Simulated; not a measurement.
# Minibands of MgI2/CdBr2 superlattices, part 3 of 4

How do the layer thicknesses change the gap of MgI2/CdBr2? The crystals are MgI2 1T layers and CdBr2 1T layers, on a common net of side 4.0 Å (-3.9 % and +0.0 % against typed lattice constants near PBE's). Layer spacings come from each crystal relaxed along the normal on that net, and the joins take the mean spacing. The stacks are then relaxed. The first steps treat the bulk crystals alone. r2SCAN has lattice constants of its own, so the true strain differs.

r2SCAN+D3(BJ) DFT, plane waves, PAW files (the session's first sound run).

So far, gap on path (eV): step 3 (band edges, strain -0.0385, crystal MgI2 1T layers) 4.03; step 5 (the bulk crystal and its band edges, strain 0, crystal CdBr2 1T layers) 3.49; step 7 (band edges of the superlattice, atomic layers of each crystal 3×3) 2.76.

### 8. Minibands and complex bands along the stacking, atomic layers of each crystal 3×3, gap between the searched band edges 2.75962 eV

This step: r2SCAN DFT, plane waves, PAW files; complex bands by layer matching along the plane's normal.

The whole cell is now the period, so open channels are minibands and Im kz is the decay through the stack.

The input, input.yaml:

```yaml
crystal:
  lattice:
    - [4.0, 0.0, 0.0]
    - [-2.0, 3.4641016151, 0.0]
    - [0.0, 0.0, 13.3152371427]
  atoms:
    - { symbol: I, position: [0.3333333333, 0.6666666667, 0.0] }
    - { symbol: Mg, position: [0.0, 0.0, 0.1290529424] }
    - { symbol: I, position: [0.6666666667, 0.3333333333, 0.2581058848] }
    - { symbol: Br, position: [0.3333333333, 0.6666666667, 0.5120192797] }
    - { symbol: Cd, position: [0.0, 0.0, 0.6290529424] }
    - { symbol: Br, position: [0.6666666667, 0.3333333333, 0.746086605] }
kpoints:
  mp_grid: { grid: [8, 8, 2] }
scf:
  occupations: { method: fixed }
  max_iter: 120
hamiltonian:
  xc: r2scan
output:
  eigenvalues: true
  transmission:
    leads: [[0, 0]]
    kpoints: [[0.0, 0.0], [0.5, 0.0]]
    e_range: [-1.5, 4.26]
    de: 0.08
```

Started as:

```console
> dft run input.yaml --threads 4 --pin off --max-ram 10240MiB --backend cpu --events-out ev --progress --plain --runs-dir out
```

Numbers of over 12 decimals in the logs are rounded to 6 here.

Log:

```text
[...]
Crystal: 6 atoms, lattice volume = 184.501 Å³
Basis set: ecut = 500 eV, 4711 PW (Γ), exchange–correlation on 120×120×400 points (64 copies of the dense FFT grid, shifted against one another)
Bands: 47, of which v1, the nominal top of the filled ones, is band 39 counted from 1 (38 counted from 0)
Symmetry: 12 space group operations
[...]
k-points: 20 of 128
[...]
SCF iter   1: F=—  HF=-30843.088492 eV  |F-HF|=—  |Δ(HF+E_count)|=         —  Δρ=4.69e-3  dr2=6.19e-2  dr2_τ=2.28e-2  ethr=1.77e-3  ⟨swp⟩=6.1  Hψ=3157  notcnv=0  defer=118
[...]
SCF iter   7: F=-30843.132731 eV  HF=-30843.132730 eV  |F-HF|=1.40e-8  |Δ(HF+E_count)|=   2.42e-7  Δρ=7.14e-6  dr2=8.16e-8  dr2_τ=7.89e-9  ethr=1.28e-10  ⟨swp⟩=14.5  Hψ=5842  notcnv=0
SCF 1 converged in 7 iterations: F = -30843.132731 eV  dr2 = 8.16e-8
[...]
transmission: 21 of 42 steps passed
transmission: 42 of 42 steps passed
SCF converged after 7 iterations
Free energy (F): -30843.132731 eV
[...]
Internal energy: -30843.132731 eV  (E = F + TS)
E sigma→0 (E₀):  -30843.132731 eV
Fermi energy:    5.130121 eV
[...]
--- Band table (eV; the first three rows and the last of 20) ---
  k-point 0: bands = [... 35 lower, 4.8510, 4.8510, 5.1290, 5.1290, 7.8897, 9.9769, 10.6154, 10.8982, ... 4 higher]
  k-point 1: bands = [... 35 lower, 4.8496, 4.8496, 5.1301, 5.1301, 8.0762, 9.8561, 10.5803, 10.8986, ... 4 higher]
  k-point 2: bands = [... 35 lower, 4.4312, 4.5269, 4.6496, 5.0491, 8.3298, 10.5285, 10.8680, 11.5034, ... 4 higher]
  k-point 19: bands = [... 35 lower, 3.4195, 3.5644, 3.8944, 4.0811, 8.8507, 9.8979, 11.6017, 11.8361, ... 4 higher]
--- Transmission ---
  basis      : 151 plane waves across, 21 finite elements along
  points     : 2, as listed
  energies   : 73 from -1.500000 to 4.260000 eV about the Fermi level, 0.080000 eV apart; the leads are filled to 1.379811 eV, and channels, transmission and decay are at 1.380000 eV
  crystal 0  : I2Mg1Br2Cd1, at the sites [0, 0], period 13.3152 Å: whole cells are its period
    offset         : up to 0.0000 Å between an atom of the period and one for which it stands
    channels       : 0.000000e0 a spin
    conductance    : none, the energies end too early or step too widely for 300 K: set another output.transmission.e_range or a lower de, or, where they end at an eighth of basis.ecutwfc, a higher one
    slowest decay  : 0.2453 /Å at (0.0000, 0.0000)
```

Elapsed: 7.8 s, on 4 threads of AMD EPYC 9R45, shared host; peak memory 1.2 GiB.

This step gave:

```
decay constant at the filling level, zone centre          : 0.2453 Å⁻¹
decay constant at the filling level, slowest listed point : 0.2453 Å⁻¹
```

Lower lead, k parallel (0, 0); values up to 1.353 1/Å, a degenerate pair printed once or twice; energies at which all values exceed this have no row. The Im kz of the slowest decaying states by energy, zero at the highest filled level on the SCF mesh:

```
energy (eV)  decay 1 (Å⁻¹)  decay 2 (Å⁻¹)  decay 3 (Å⁻¹)  decay 4 (Å⁻¹)
      -1.50         0.0703          0.539           1.30              -
      -1.26         0.0571          0.258           1.28              -
      -1.02          0.548           1.26              -              -
      -0.78          0.563           1.24              -              -
      -0.54          0.117          0.522           1.22              -
      -0.38          0.152          0.441           1.21              -
      -0.14          0.186          0.408           1.19              -
       0.02          0.203          0.330           1.17              -
       0.10          0.210          0.471           1.17              -
       0.34          0.226          0.607           1.14           1.33
       0.58          0.238          0.676           1.12           1.30
       0.82          0.244          0.723           1.10           1.28
       1.06          0.247          0.757           1.07           1.25
       1.30          0.246          0.783           1.05           1.22
       1.46          0.244          0.797           1.03           1.21
       1.70          0.236          0.814           1.01           1.18
       1.94          0.223          0.828          0.979           1.15
       2.18          0.202          0.839          0.951           1.12
       2.42          0.169          0.848          0.922           1.10
       2.66          0.104          0.856          0.893           1.07
       2.90          0.862          0.863           1.04           1.34
       3.14          0.129          0.829          0.871           1.00
       3.30          0.159          0.806          0.878          0.974
       3.54          0.183          0.770          0.911           1.33
       3.78          0.193          0.732          0.895           1.35
       4.02          0.192          0.690          0.878              -
       4.26          0.181          0.643          0.859              -
```

Lower lead, k parallel (0.5, 0); values up to 1.353 1/Å, a degenerate pair printed once or twice; energies at which all values exceed this have no row. Table of Im kz of the slowest decaying states by energy, zero at the highest filled level on the SCF mesh:

```
energy (eV)  decay 1 (Å⁻¹)  decay 2 (Å⁻¹)  decay 3 (Å⁻¹)  decay 4 (Å⁻¹)
      -1.50          0.161          0.179              -              -
      -1.26          0.138          0.168              -              -
      -1.02          0.183          0.226           1.32              -
      -0.78          0.235          0.259           1.28              -
      -0.54          0.258          0.298           1.24              -
      -0.38          0.316          0.354           1.21              -
      -0.14          0.337          0.430           1.18              -
       0.02          0.348          0.464           1.15              -
       0.10          0.352          0.478           1.14              -
       0.34          0.363          0.514           1.11              -
       0.58          0.369          0.540           1.08              -
       0.82          0.373          0.561           1.05              -
       1.06          0.374          0.576           1.02              -
       1.30          0.372          0.589          0.985              -
       1.46          0.369          0.595          0.964              -
       1.70          0.363          0.602          0.933              -
       1.94          0.354          0.607          0.901              -
       2.18          0.341          0.610          0.868              -
       2.42          0.325          0.611          0.835              -
       2.66          0.302          0.610          0.800              -
       2.90          0.269          0.608          0.765              -
       3.14          0.135          0.230          0.604          0.727
       3.30          0.180          0.244          0.601          0.701
       3.54          0.230          0.240          0.594          0.660
       3.78          0.195          0.261          0.587          0.615
       4.02          0.113          0.273          0.565          0.578
       4.26         0.0780          0.285          0.505          0.568
```

At the listed wavevectors the last open channel is at -0.78 eV and the next at +2.82 eV on the grid, wider than the gap, since narrow bands can fall between grid energies. At +1.38 eV, the grid energy nearest the filling level (the middle of the gap on the SCF mesh), the slowest state at the listed wavevectors decays with κ = 0.245 Å⁻¹, its amplitude falling by e over 4.1 Å.

### 9. Relaxing the interfaces, stack MgI2 3 / CdBr2 9, atomic layers of each crystal 3×9

This step: r2SCAN+D3(BJ) DFT, plane waves, PAW files.

System of this step: MgI2 (3) / CdBr2 (9). The cell holds 12 atoms: 2 I, 1 Mg, 6 Br and 3 Cd. Cell: a = 4.000 Å, b = 4.000 Å, c = 25.878 Å, α = 90.0°, β = 90.0°, γ = 120.0°. Regions: 0: MgI2, 3 atoms (2 I and 1 Mg); 1: CdBr2, 9 atoms (6 Br and 3 Cd). The structure's axis is c.

The stack is relaxed at a fixed cell, since the spacings at the joins were only estimated. The total length stays as laid.

The input, input.yaml:

```yaml
crystal:
  lattice:
    - [4.0, 0.0, 0.0]
    - [-2.0, 3.4641016151, 0.0]
    - [0.0, 0.0, 25.8783117467]
  atoms:
    - { symbol: I, position: [0.3333333333, 0.6666666667, 0.0] }
    - { symbol: Mg, position: [0.0, 0.0, 0.0664019565] }
    - { symbol: I, position: [0.6666666667, 0.3333333333, 0.1328039131] }
    - { symbol: Br, position: [0.3333333333, 0.6666666667, 0.2634506531] }
    - { symbol: Cd, position: [0.0, 0.0, 0.3236682974] }
    - { symbol: Br, position: [0.6666666667, 0.3333333333, 0.3838859417] }
    - { symbol: Br, position: [0.3333333333, 0.6666666667, 0.5061843122] }
    - { symbol: Cd, position: [0.0, 0.0, 0.5664019565] }
    - { symbol: Br, position: [0.6666666667, 0.3333333333, 0.6266196008] }
    - { symbol: Br, position: [0.3333333333, 0.6666666667, 0.7489179714] }
    - { symbol: Cd, position: [0.0, 0.0, 0.8091356157] }
    - { symbol: Br, position: [0.6666666667, 0.3333333333, 0.86935326] }
kpoints:
  mp_grid: { grid: [8, 8, 2] }
scf:
  occupations: { method: fixed }
  max_iter: 120
hamiltonian:
  xc: r2scan
  dispersion: d3bj
output:
  eigenvalues: false
  forces: true
relax:
  f_tol: 0.02
  max_steps: 40
```

Log:

```text
[...]
Crystal: 12 atoms, lattice volume = 358.580 Å³
Basis set: ecut = 500 eV, 9161 PW (Γ), exchange–correlation on 120×120×768 points (64 copies of the dense FFT grid, shifted against one another)
Bands: 88, of which v1, the nominal top of the filled ones, is band 73 counted from 1 (72 counted from 0)
Symmetry: 12 space group operations
[...]
k-points: 20 of 128
[...]
SCF iter   1: F=—  HF=-58558.873938 eV  |F-HF|=—  |Δ(HF+E_count)|=         —  Δρ=4.84e-3  dr2=1.45e-1  dr2_τ=6.25e-2  ethr=1.77e-3  ⟨swp⟩=5.8  Hψ=5575  notcnv=0  defer=254
[...]
SCF iter   6: F=-58558.926248 eV  HF=-58558.926249 eV  |F-HF|=2.41e-7  |Δ(HF+E_count)|=   3.81e-6  Δρ=2.66e-5  dr2=2.21e-6  dr2_τ=9.36e-8  ethr=6.85e-9  ⟨swp⟩=5.0  Hψ=6383  notcnv=0
SCF 1 converged in 6 iterations: F = -58558.926248 eV  dr2 = 2.21e-6
[...]
relax step   1: F+E_penalty+E_count = -58558.92624847 eV  Δ(F+E_penalty+E_count) = +0.000e0 eV  max|allowed force component| = 3.940e-3 eV/Å  Δτ_max = 0.0000 Å  (6 SCF iters, dr2 threshold 1.00e-5 eV, accepted)
[...]
SCF iter   3: F=-58558.926249 eV  HF=-58558.926249 eV  |F-HF|=9.94e-8  |Δ(HF+E_count)|=   3.70e-7  Δρ=4.46e-6  dr2=9.75e-8  dr2_τ=2.82e-9  ethr=6.85e-11  ⟨swp⟩=5.0  Hψ=5771  notcnv=0
SCF 2 converged in 3 iterations: F = -58558.926249 eV  dr2 = 9.75e-8
relax step   2: F+E_penalty+E_count = -58558.92624935 eV  Δ(F+E_penalty+E_count) = -8.790e-7 eV  max|allowed force component| = 4.067e-3 eV/Å  Δτ_max = 0.0000 Å  (3 SCF iters, accepted)
[...]
SCF iter   2: F=-58558.926249 eV  HF=-58558.926249 eV  |F-HF|=4.60e-8  |Δ(HF+E_count)|=   6.39e-8  Δρ=2.97e-6  dr2=4.50e-8  dr2_τ=9.08e-10  ethr=6.65e-11  ⟨swp⟩=4.0  Hψ=4462  notcnv=0
SCF 3 converged in 2 iterations: F = -58558.926249 eV  dr2 = 4.50e-8
SCF converged after 2 iterations
Free energy (F): -58558.926249 eV
[...]
Internal energy: -58558.926249 eV  (E = F + TS)
E sigma→0 (E₀):  -58558.926249 eV
Fermi energy:    5.022863 eV
[...]
--- Forces (eV/Å), atoms counted from 1 ---
  atom   1  I     -0.00000000     0.00000000     0.00409579
  atom   2  Mg     0.00000000     0.00000000     0.00000000
  atom   3  I     -0.00000000    -0.00000000    -0.00409579
  atom   4  Br     0.00000000     0.00000000    -0.00240955
  atom   5  Cd     0.00000000     0.00000000     0.00371285
  atom   6  Br    -0.00000000    -0.00000000    -0.00084839
  atom   7  Br     0.00000000     0.00000000     0.00042672
  atom   8  Cd     0.00000000     0.00000000     0.00000000
  atom   9  Br    -0.00000000    -0.00000000    -0.00042672
  atom  10  Br     0.00000000     0.00000000     0.00084839
  atom  11  Cd    -0.00000000    -0.00000000    -0.00371285
  atom  12  Br     0.00000000    -0.00000000     0.00240955
  max |Σ_I F_I| component: 7.17e-17 eV/Å
--- Relaxed structure (2 steps of the walk, 2 accepted, 0 SCFs on fresh bases) ---
  F+E_penalty+E_count = -58558.92624935 eV   max|allowed force component| = 4.067e-3 eV/Å
  atoms:
    - { symbol: I, position: [0.333333, 0.666667, -1.6666670358637482e-11] }
    - { symbol: Mg, position: [0.0, 0.0, 0.066402] }
    - { symbol: I, position: [0.666667, 0.333333, 0.132804] }
    - { symbol: Br, position: [0.333333, 0.666667, 0.263451] }
    - { symbol: Cd, position: [0.0, 0.0, 0.323668] }
    - { symbol: Br, position: [0.666667, 0.333333, 0.383886] }
    - { symbol: Br, position: [0.333333, 0.666667, 0.506184] }
    - { symbol: Cd, position: [0.0, 0.0, 0.566402] }
    - { symbol: Br, position: [0.666667, 0.333333, 0.626620] }
    - { symbol: Br, position: [0.333333, 0.666667, 0.748918] }
    - { symbol: Cd, position: [0.0, 0.0, 0.809136] }
    - { symbol: Br, position: [0.666667, 0.333333, 0.869353] }
[...]
```

Run time: 9.8 s. Hardware: 4 threads; peak memory 2.1 GiB; 38 s of CPU time.

Hardly anything moved in the relaxation; the energy changed by under 0.2 meV an atom.

This step gave:

| Item | Value |
| --- | --- |
| free energy | -58558.9262 eV |
| Fermi energy | 5.023 eV |

The largest force component on a free atom ends at 0.0041 eV/Å.

### 10. Band edges of the superlattice, atomic layers of each crystal 3×9

This step: r2SCAN DFT, plane waves, PAW files.

Another period, with its own band edges.

Changes to input.yaml since step 9:

```diff
@@ -20,2 +20,3 @@
   mp_grid: { grid: [8, 8, 2] }
+  band_path: { path: [VBM, CBM], npoints: 24 }
 scf:
@@ -25,8 +26,6 @@
   xc: r2scan
-  dispersion: d3bj
 output:
-  eigenvalues: false
-  forces: true
-relax:
-  f_tol: 0.02
-  max_steps: 40
+  eigenvalues: true
+  write_potential: true
+  write_density: true
+  volumetric_format: npy
```

Log:

```text
[...]
Crystal: 12 atoms, lattice volume = 358.580 Å³
Basis set: ecut = 500 eV, 9161 PW (Γ), exchange–correlation on 120×120×768 points (64 copies of the dense FFT grid, shifted against one another)
Bands: 88, of which v1, the nominal top of the filled ones, is band 73 counted from 1 (72 counted from 0)
Symmetry: 12 space group operations
[...]
k-points: 20 of 128
[...]
SCF iter   1: F=—  HF=-58557.254795 eV  |F-HF|=—  |Δ(HF+E_count)|=         —  Δρ=4.82e-3  dr2=1.44e-1  dr2_τ=6.25e-2  ethr=1.77e-3  ⟨swp⟩=5.7  Hψ=5624  notcnv=0  defer=259
[...]
SCF iter   8: F=-58557.307135 eV  HF=-58557.307135 eV  |F-HF|=9.31e-10  |Δ(HF+E_count)|=   6.16e-8  Δρ=1.81e-6  dr2=1.37e-8  dr2_τ=7.16e-10  ethr=6.85e-11  ⟨swp⟩=16.9  Hψ=9757  notcnv=0
SCF 1 converged in 8 iterations: F = -58557.307135 eV  dr2 = 1.37e-8
[...]
SCF converged after 8 iterations
Free energy (F): -58557.307135 eV
[...]
Internal energy: -58557.307135 eV  (E = F + TS)
E sigma→0 (E₀):  -58557.307135 eV
Fermi energy:    5.022848 eV
[...]
--- Band table (eV; the first three rows and the last of 20) ---
  k-point 0: bands = [... 69 lower, 4.7436, 4.7436, 5.0228, 5.0228, 7.4781, 7.9441, 8.2881, 9.8383, ... 11 higher]
  k-point 1: bands = [... 69 lower, 4.7435, 4.7435, 5.0228, 5.0228, 7.5256, 7.8497, 8.3423, 9.8063, ... 11 higher]
  k-point 2: bands = [... 69 lower, 4.2637, 4.4407, 4.5428, 4.9424, 8.0100, 8.2952, 8.5296, 10.3660, ... 11 higher]
  k-point 19: bands = [... 69 lower, 3.5672, 3.6560, 3.8849, 4.0173, 8.6056, 8.7238, 8.9054, 9.8242, ... 11 higher]
```

Wall time 23 s (4 threads); peak memory 2.1 GiB.

Numbers from this step:

- free energy: -58557.3071 eV
- gap on the k-mesh: 2.455 eV
- gap on path: 2.455 eV, by band count; negative where bands overlap
- edge places on path: 0, 0.03794 1/A along the path

Electronic bands along the path, in eV, zero at the Fermi level (highest filled level under fixed occupations); v1 is the highest filled band, c1 the lowest empty one:

```
  point     v4     v3    v2    v1    c1    c2    c3    c4
    VBM  -0.28  -0.28  0.00  0.00  2.46  2.90  3.28  4.80
halfway  -0.28  -0.28  0.00  0.00  2.46  2.92  3.27  4.81
    CBM  -0.28  -0.28  0.00  0.00  2.46  2.92  3.27  4.82
```

The searched edges give 2.46 eV, as on the mesh.

Between step 7 and this run (12 atoms and atomic layers of each crystal 3×9) the value for the gap on path moves from 2.76 eV to 2.46 eV.

(Continued in part 4 of 4.)

[Logs are printed without paths, hosts, clocks, repeated set-up lines and the standing remarks that a program may print on its own settings, such as how far it seeks lower states.]

[Hosts, paths, dates, database ids (printed as entryN), source tags and the programs' standing remarks are cut or masked in the printed files.]
